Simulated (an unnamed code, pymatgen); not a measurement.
# MgMnWO₄: diffraction from a script

Wanted: positions, intensities and indices of the lines of MgMnWO4. The structure is made up (other elements in a known structure type) and was relaxed with DFT (PBE) in that symmetry; it need not be stable.

Library: pymatgen 2026.9.24; kinematic powder neutron diffraction, constant wavelength, bound coherent scattering lengths of natural elements, Lorentz factor 1/(sin² θ cos θ), nuclear scattering alone.

## Run 1: neutrons of λ = 1.5402 Å

File run.py:

```python
from pymatgen.analysis.diffraction.neutron import NDCalculator
from pymatgen.core import Lattice, Structure

s = Structure.from_spacegroup(
    "Imm2", Lattice.orthorhombic(3.87031, 4.14683, 10.03989),
    ["W", "Mn", "Mg", "O", "O", "O", "O"],
    [[0, 0, 0.00216],
     [0, 0.5, 0.82364],
     [0.5, 0, 0.72633],
     [0, 0, 0.78885],
     [0.5, 0, 0.52556],
     [0.5, 0.5, 0.71234],
     [0.5, 0, 0.99567]], tol=1e-3)
print(s.composition.formula, "|", len(s), "sites | density %.3f g/cm^3" % s.density)
calc = NDCalculator(wavelength=1.5402)
pat = calc.get_pattern(s, two_theta_range=(10, 45))
from math import pi
print("  2theta        Q        d        I  hkl")
for tt, d, i, hkls in zip(pat.x, pat.d_hkls, pat.y, pat.hkls):
    if i >= 1:
        print(f"{tt:8.3f} {2 * pi / d:8.4f} {d:8.4f} {i:8.2f}  " + " ".join("(" + " ".join(map(str, h["hkl"])) + ")x%d" % h["multiplicity"] for h in hkls))
```

```console
$ python run.py
```

```text
Mg2 Mn2 W2 O8 | 14 sites | density 6.741 g/cm^3
  2theta        Q        d        I  hkl
  17.649   1.2516   5.0199    20.30  (0 0 2)x2
  23.182   1.6393   3.8328    85.84  (0 1 1)x4
  24.626   1.7399   3.6113    64.62  (1 0 1)x4
  31.587   2.2207   2.8294     2.95  (1 1 0)x4
  34.399   2.4126   2.6043     4.50  (0 1 3)x4
  35.421   2.4820   2.5315     2.19  (1 0 3)x4
  35.735   2.5033   2.5100    86.57  (0 0 4)x2
  36.412   2.5491   2.4649   100.00  (1 1 2)x8
  43.606   3.0304   2.0734    70.20  (0 2 0)x2
```

It took 1.1 s on 4 threads of Arm Neoverse V2 (shared host), peak memory 0.2 GiB.

9 lines are printed; the strongest is 112 at 36.41° (d = 2.465 Å).

**Reading.** The cell of run 1 is orthorhombic, Imm2. All indices obey h+k+l=2n, so the lattice is body-centred (I). The space group sets no further condition on zones or rows. Absences alone leave I222, I2_12_12_1, I2mm, Im2m, Imm2 and Immm; intensities must choose among them.

[Logs are printed without paths, hosts, clocks, repeated set-up lines and the standing remarks that a program may print on its own settings, such as how far it seeks lower states.]

[A formula made up here can match a known compound.]
